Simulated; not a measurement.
# How the conductance of ZrN/ZnO/ZrN changes with thickness, part 2 of 6

How fast does the current through ZrN/ZnO/ZrN fall with each added layer? Both electrodes are ZrN rock salt(111); the barrier is ZnO wurtzite(0001) (whole bilayers). In the first transport cell, after relaxation, the nearest pair of electrode and barrier is Zr–O at 2.08 Å, along the normal, at the lower face and Zr–Zn at 2.98 Å, at a slant, at the upper one. All share a net of side 3.29 Å, which strains the lower electrode by +1.1 % and the barrier by +0.0 %, against typed lattice constants near PBE's. The first steps treat the bulk electrodes alone.

PBE DFT, plane waves, PAW files (the session's first sound run).

So far: Starting point; Layer spacing of the electrode.

## (3) Relaxing the interfaces

System of this step: ZrN/ZnO/ZrN. The cell holds 16 atoms: 4 N, 4 Zr, 4 O and 4 Zn. Cell: a = 3.290 Å, b = 3.290 Å, c = 37.297 Å, α = 90.0°, β = 90.0°, γ = 120.0°. Vacuum lies along c.

The starting distances are typed guesses, too rough for a quantity that is exponential in distance. A short slab in vacuum serves: only the barrier and the layers next to it are taken over, and later cells can add or drop layers in the barrier's middle. The dipole correction removes the field that unlike faces would set up across the vacuum.

input.yaml reads:

```yaml
crystal:
  lattice:
    - [3.29, 0.0, 0.0]
    - [-1.645, 2.8492235785, 0.0]
    - [0.0, 0.0, 37.2973054192]
  atoms:
    - { symbol: "N", position: [0.0, 0.0, 0.2144927069] }
    - { symbol: Zr, position: [0.33333333, 0.66666667, 0.2498101038] }
    - { symbol: "N", position: [0.66666667, 0.33333333, 0.2851275008] }
    - { symbol: Zr, position: [0.0, 0.0, 0.3204448977] }
    - { symbol: O, position: [0.0, 0.0, 0.3864014051] }
    - { symbol: Zn, position: [0.33333333, 0.66666667, 0.4034535753] }
    - { symbol: O, position: [0.33333333, 0.66666667, 0.4574521142] }
    - { symbol: Zn, position: [0.0, 0.0, 0.4745042844] }
    - { symbol: O, position: [0.0, 0.0, 0.5285028234] }
    - { symbol: Zn, position: [0.33333333, 0.66666667, 0.5455549936] }
    - { symbol: O, position: [0.33333333, 0.66666667, 0.5995535326] }
    - { symbol: Zn, position: [0.0, 0.0, 0.6166057028] }
    - { symbol: Zr, position: [0.33333333, 0.66666667, 0.6795551023] }
    - { symbol: "N", position: [0.66666667, 0.33333333, 0.7148724992] }
    - { symbol: Zr, position: [0.0, 0.0, 0.7501898962] }
    - { symbol: "N", position: [0.33333333, 0.66666667, 0.7855072931] }
kpoints:
  mp_grid: { grid: [8, 8, 1] }
scf:
  occupations: { method: fermi_dirac, width: 0.1 }
  max_iter: 150
hamiltonian:
  xc: pbe
efield:
  axis: 3
  dipole_correction: true
relax:
  f_tol: 0.04
  max_steps: 60
output:
  forces: true
```

On the command line:

```
$ dft run input.yaml --threads 4 --pin off --max-ram 12288MiB --backend cpu --events-out ev --progress --plain --runs-dir out
```

Numbers of over 12 decimals in the logs are rounded to 6 here.

The program printed:

```text
[...]
Crystal: 16 atoms, lattice volume = 349.623 Å³
Basis set: ecut = 420 eV, 6941 PW (Γ), exchange–correlation on 48×48×500 points (8 copies of the dense FFT grid, shifted against one another)
Bands: 86, of which v1, the nominal top of the filled ones, is band 70 counted from 1 (69 counted from 0)
Symmetry: 6 space group operations
[...]
k-points: 10 of 64 (time reversal used)
[...]
SCF iter   1: F=—  HF=-33824.201866 eV  |F-HF|=—  |Δ(HF+E_count)|=         —  Δρ=1.30e-2  dr2=2.02e1  ethr=1.77e-3  p=0.015 e·Å  D=7.55e-3 V/Å  ΔV_dip=-0.28 eV  dr2_dipole=1.41e1  V_vac-E_F(+/−)=7.68/7.97 eV  ⟨swp⟩=7.7  Hψ=4050  notcnv=0  defer=18
efield: sawtooth ramp at fractional position 0.9500 (placed from the atoms, in the widest stretch of the axis that holds none; the zero of the levels goes with the place), width 0.1000; the density the first Hamiltonian is built on has a dipole p = 0.015 e·Å; the dipole correction subtracts the counter field D = 7.55e-3 V/Å, which shifts the + side's vacuum level by -0.28 eV against the − side's; the planar-averaged density in the ramp window peaks in size at 1.1e-4 e/Å³
[...]
SCF iter   2: F=—  HF=-33823.988127 eV  |F-HF|=—  |Δ(HF+E_count)|=   2.14e-1  Δρ=9.65e-3  dr2=3.13e0  ethr=1.77e-3  p=-0.002 e·Å  D=-9.55e-4 V/Å  ΔV_dip=0.04 eV  dr2_dipole=3.24e0  V_vac-E_F(+/−)=7.82/7.78 eV  ⟨swp⟩=2.0  Hψ=1072  notcnv=0  defer=36
[...]
SCF iter   8: F=-33823.985150 eV  HF=-33823.985145 eV  |F-HF|=4.47e-6  |Δ(HF+E_count)|=   1.12e-5  Δρ=4.27e-5  dr2=1.08e-5  ethr=2.86e-8  p=0.003 e·Å  D=1.56e-3 V/Å  ΔV_dip=-0.06 eV  dr2_dipole=1.06e-6  V_vac-E_F(+/−)=7.90/7.96 eV  ⟨swp⟩=4.2  Hψ=3710  notcnv=0
SCF 1 converged in 8 iterations: F = -33823.985150 eV  dr2 = 1.08e-5
[...]
relax step   1: F+E_penalty+E_count = -33823.98514952 eV  Δ(F+E_penalty+E_count) = +0.000e0 eV  max|allowed force component| = 5.531e0 eV/Å  Δτ_max = 0.0000 Å  (8 SCF iters, dr2 threshold 4.00e-5 eV, accepted)
[...]
SCF iter   1: F=—  HF=-33827.554539 eV  |F-HF|=—  |Δ(HF+E_count)|=         —  Δρ=2.66e-2  dr2=9.10e0  ethr=3.10e-3  p=0.003 e·Å  D=1.56e-3 V/Å  ΔV_dip=-0.06 eV  dr2_dipole=3.58e0  V_vac-E_F(+/−)=7.87/7.93 eV  ⟨swp⟩=5.1  Hψ=2694  notcnv=0  defer=15
efield: sawtooth ramp at fractional position 0.9500 (handed on by an earlier solve), width 0.1000; the density the first Hamiltonian is built on has a dipole p = 0.003 e·Å; the dipole correction subtracts the counter field D = 1.56e-3 V/Å, which shifts the + side's vacuum level by -0.06 eV against the − side's; the planar-averaged density in the ramp window peaks in size at 4.9e-6 e/Å³
[...]
SCF iter   2: F=—  HF=-33827.174975 eV  |F-HF|=—  |Δ(HF+E_count)|=   3.80e-1  Δρ=1.84e-2  dr2=1.71e0  ethr=3.10e-3  p=0.020 e·Å  D=1.03e-2 V/Å  ΔV_dip=-0.38 eV  dr2_dipole=2.06e-1  V_vac-E_F(+/−)=6.34/6.72 eV  ⟨swp⟩=2.3  Hψ=1590  notcnv=0  defer=44
[...]
SCF iter   8: F=-33826.875305 eV  HF=-33826.875341 eV  |F-HF|=3.57e-5  |Δ(HF+E_count)|=   1.79e-5  Δρ=5.90e-5  dr2=3.25e-5  ethr=7.14e-8  p=0.012 e·Å  D=6.35e-3 V/Å  ΔV_dip=-0.24 eV  dr2_dipole=1.61e-5  V_vac-E_F(+/−)=7.08/7.32 eV  ⟨swp⟩=3.7  Hψ=3668  notcnv=0
SCF 2 converged in 8 iterations: F = -33826.875305 eV  dr2 = 3.25e-5
relax step   2: F+E_penalty+E_count = -33826.87530503 eV  Δ(F+E_penalty+E_count) = -2.890e0 eV  max|allowed force component| = 2.227e0 eV/Å  Δτ_max = 0.1948 Å  (8 SCF iters, dr2 threshold 1.00e-4 eV, accepted)
[...]
SCF iter   8: F=-33827.805730 eV  HF=-33827.805731 eV  |F-HF|=1.56e-6  |Δ(HF+E_count)|=   4.71e-6  Δρ=8.84e-5  dr2=2.97e-5  ethr=7.14e-8  p=0.032 e·Å  D=1.64e-2 V/Å  ΔV_dip=-0.61 eV  dr2_dipole=6.94e-7  V_vac-E_F(+/−)=5.18/5.79 eV  ⟨swp⟩=3.4  Hψ=3647  notcnv=0
SCF 3 converged in 8 iterations: F = -33827.805730 eV  dr2 = 2.97e-5
relax step   3: F+E_penalty+E_count = -33827.80572971 eV  Δ(F+E_penalty+E_count) = -9.304e-1 eV  max|allowed force component| = 6.489e-1 eV/Å  Δτ_max = 0.1946 Å  (8 SCF iters, dr2 threshold 1.00e-4 eV, accepted)
[...]
relax step   4: F+E_penalty+E_count = -33827.92322778 eV  Δ(F+E_penalty+E_count) = -1.175e-1 eV  max|allowed force component| = 3.914e-1 eV/Å  Δτ_max = 0.1946 Å  (8 SCF iters, dr2 threshold 3.58e-5 eV, accepted)
[...]
relax step   5: F+E_penalty+E_count = -33827.95675262 eV  Δ(F+E_penalty+E_count) = -3.352e-2 eV  max|allowed force component| = 2.261e-1 eV/Å  Δτ_max = 0.0389 Å  (8 SCF iters, dr2 threshold 1.30e-5 eV, accepted)
[...]
relax step   6: F+E_penalty+E_count = -33827.96439074 eV  Δ(F+E_penalty+E_count) = -7.638e-3 eV  max|allowed force component| = 8.270e-2 eV/Å  Δτ_max = 0.0460 Å  (7 SCF iters, dr2 threshold 1.70e-5 eV, accepted)
SCF iter   1: F=—  HF=-33827.966953 eV  |F-HF|=—  |Δ(HF+E_count)|=         —  Δρ=1.12e-3  dr2=2.17e-2  ethr=7.82e-5  p=0.005 e·Å  D=2.60e-3 V/Å  ΔV_dip=-0.10 eV  dr2_dipole=9.62e-3  V_vac-E_F(+/−)=5.44/5.53 eV  ⟨swp⟩=2.4  Hψ=1782  notcnv=0  defer=29
[...]
SCF iter   9: F=-33827.965109 eV  HF=-33827.965109 eV  |F-HF|=1.55e-7  |Δ(HF+E_count)|=   2.87e-7  Δρ=4.05e-6  dr2=5.57e-8  ethr=7.14e-11  p=0.005 e·Å  D=2.73e-3 V/Å  ΔV_dip=-0.10 eV  dr2_dipole=3.97e-9  V_vac-E_F(+/−)=5.43/5.53 eV  ⟨swp⟩=5.3  Hψ=3373  notcnv=0
SCF 7 converged in 9 iterations: F = -33827.965109 eV  dr2 = 5.57e-8
relax step   7: F+E_penalty+E_count = -33827.96510948 eV  Δ(F+E_penalty+E_count) = -7.187e-4 eV  max|allowed force component| = 2.177e-2 eV/Å  Δτ_max = 0.0129 Å  (9 SCF iters, accepted)
SCF converged after 9 iterations
Free energy (F): -33827.965109 eV
[...]
Internal energy: -33827.778763 eV  (E = F + TS)
E sigma→0 (E₀):  -33827.871936 eV
Entropy (-TS):   -0.186347 eV (-11.647 meV/atom)
Fermi energy:    4.803219 eV
Dipole field:    D = 0.002797 V/Å  (p = 0.005404 e·Å, saw-weighted, corrected)
Work function:   Φ+ = 5.4258 eV   Φ− = 5.5301 eV
Levels:          The Fermi level and band energies are counted from a zero that moves with the ramp; work functions are not
[...]
--- Forces (eV/Å), atoms counted from 1 ---
  atom   1  N      0.00000000     0.00000000     0.00171549
  atom   2  Zr     0.00000000    -0.00000000     0.00285383
  atom   3  N      0.00000000     0.00000000    -0.00711116
  atom   4  Zr     0.00000000    -0.00000000    -0.01227645
  atom   5  O      0.00000000    -0.00000000     0.02177525
  atom   6  Zn     0.00000000    -0.00000000     0.00663030
  atom   7  O      0.00000000     0.00000000    -0.00367690
  atom   8  Zn    -0.00000000     0.00000000    -0.00089795
  atom   9  O      0.00000000    -0.00000000     0.00150712
  atom  10  Zn     0.00000000    -0.00000000    -0.00577082
  atom  11  O      0.00000000     0.00000000     0.00734689
  atom  12  Zn     0.00000000     0.00000000    -0.00393717
  atom  13  Zr     0.00000000     0.00000000    -0.00482623
  atom  14  N      0.00000000    -0.00000000    -0.00032647
  atom  15  Zr     0.00000000     0.00000000    -0.00160551
  atom  16  N      0.00000000    -0.00000000    -0.00138399
  max |Σ_I F_I| component: 1.62e-5 eV/Å
--- Relaxed structure (7 steps of the walk, 7 accepted, 0 SCFs on fresh bases) ---
  F+E_penalty+E_count = -33827.96510948 eV   max|allowed force component| = 2.177e-2 eV/Å
  atoms:
    - { symbol: N, position: [3.5158740710213895e-17, -1.0842021931655653e-17, 0.231309] }
    - { symbol: Zr, position: [0.333333, 0.666667, 0.251400] }
    - { symbol: N, position: [0.666667, 0.333333, 0.296713] }
    - { symbol: Zr, position: [1.7338526746000475e-17, -1.0842021931650761e-17, 0.326642] }
    - { symbol: O, position: [2.188706621599265e-19, -1.0842021931650402e-17, 0.382397] }
    - { symbol: Zn, position: [0.333333, 0.666667, 0.400859] }
    - { symbol: O, position: [0.333333, 0.666667, 0.453145] }
    - { symbol: Zn, position: [3.166512884888432e-18, -1.0842021931650282e-17, 0.472256] }
    - { symbol: O, position: [8.662062815685668e-19, -1.084202193165019e-17, 0.524884] }
    - { symbol: Zn, position: [0.333333, 0.666667, 0.543597] }
    - { symbol: O, position: [0.333333, 0.666667, 0.596290] }
    - { symbol: Zn, position: [8.26338965286163e-18, -1.0842021931650196e-17, 0.617395] }
    - { symbol: Zr, position: [0.333333, 0.666667, 0.678846] }
    - { symbol: N, position: [0.666667, 0.333333, 0.708626] }
[...]
- { symbol: N, position: [0.333333, 0.666667, 0.773888] }
```

Elapsed: 60 s, on 4 threads of Arm Neoverse V1, shared host; peak memory 1 GiB.

The steps of the relaxation:

```csv
step,energy less that of the first step (eV),largest force component (eV/Å)
1,0.0000,5.5307
2,-2.8902,2.2265
3,-3.8206,0.6489
4,-3.9381,0.3914
5,-3.9716,0.2261
6,-3.9792,0.0827
7,-3.9800,0.0218
```

Forces are held to the 6 operations that the run works with; a distortion that breaks them can't arise in this run.

The atoms that moved most (Å):

```csv
atom,dx,dy,dz,length
N1,0.000,0.000,0.627,0.627
N16,0.000,0.000,-0.433,0.433
N3,0.000,0.000,0.432,0.432
N14,0.000,0.000,-0.233,0.233
Zr4,0.000,0.000,0.231,0.231
O7,0.000,0.000,-0.161,0.161
O5,0.000,0.000,-0.149,0.149
O9,0.000,0.000,-0.135,0.135
```

Final coordinates:

```cif
data_structure
_symmetry_space_group_name_H-M 'P 1'
_symmetry_Int_Tables_number 1
_cell_length_a 3.2900
_cell_length_b 3.2900
_cell_length_c 37.2973
_cell_angle_alpha 90.000
_cell_angle_beta 90.000
_cell_angle_gamma 120.000
_cell_volume 349.62
loop_
_atom_site_label
_atom_site_type_symbol
_atom_site_fract_x
_atom_site_fract_y
_atom_site_fract_z
_atom_site_occupancy
N1 N 0.00000 0.00000 0.23131 1
Zr2 Zr 0.33333 0.66667 0.25140 1
N3 N 0.66667 0.33333 0.29671 1
Zr4 Zr 0.00000 0.00000 0.32664 1
O5 O 0.00000 0.00000 0.38240 1
Zn6 Zn 0.33333 0.66667 0.40086 1
O7 O 0.33333 0.66667 0.45315 1
Zn8 Zn 0.00000 0.00000 0.47226 1
O9 O 0.00000 0.00000 0.52488 1
Zn10 Zn 0.33333 0.66667 0.54360 1
O11 O 0.33333 0.66667 0.59629 1
Zn12 Zn 0.00000 0.00000 0.61739 1
Zr13 Zr 0.33333 0.66667 0.67885 1
N14 N 0.66667 0.33333 0.70863 1
Zr15 Zr 0.00000 0.00000 0.75378 1
N16 N 0.33333 0.66667 0.77389 1
```

This step gave:

```yaml
free_energy: -33827.9651 eV
fermi_energy: 4.803 eV
work_function_upper_face: 5.426 eV
work_function_lower_face: 5.530 eV
dipole_moment: 0.005404 e·Å
dipole_field: 0.002797 V/Å
```

The largest force component on a free atom ends at 0.022 eV/Å. The work functions of the outer faces are 5.53 and 5.43 eV.

(Continued in part 3 of 6.)

[Logs are printed without paths, hosts, clocks, repeated set-up lines and the standing remarks that a program may print on its own settings, such as how far it seeks lower states.]

[Hosts, paths, dates, database ids (printed as entryN), source tags and the programs' standing remarks are cut or masked in the printed files.]
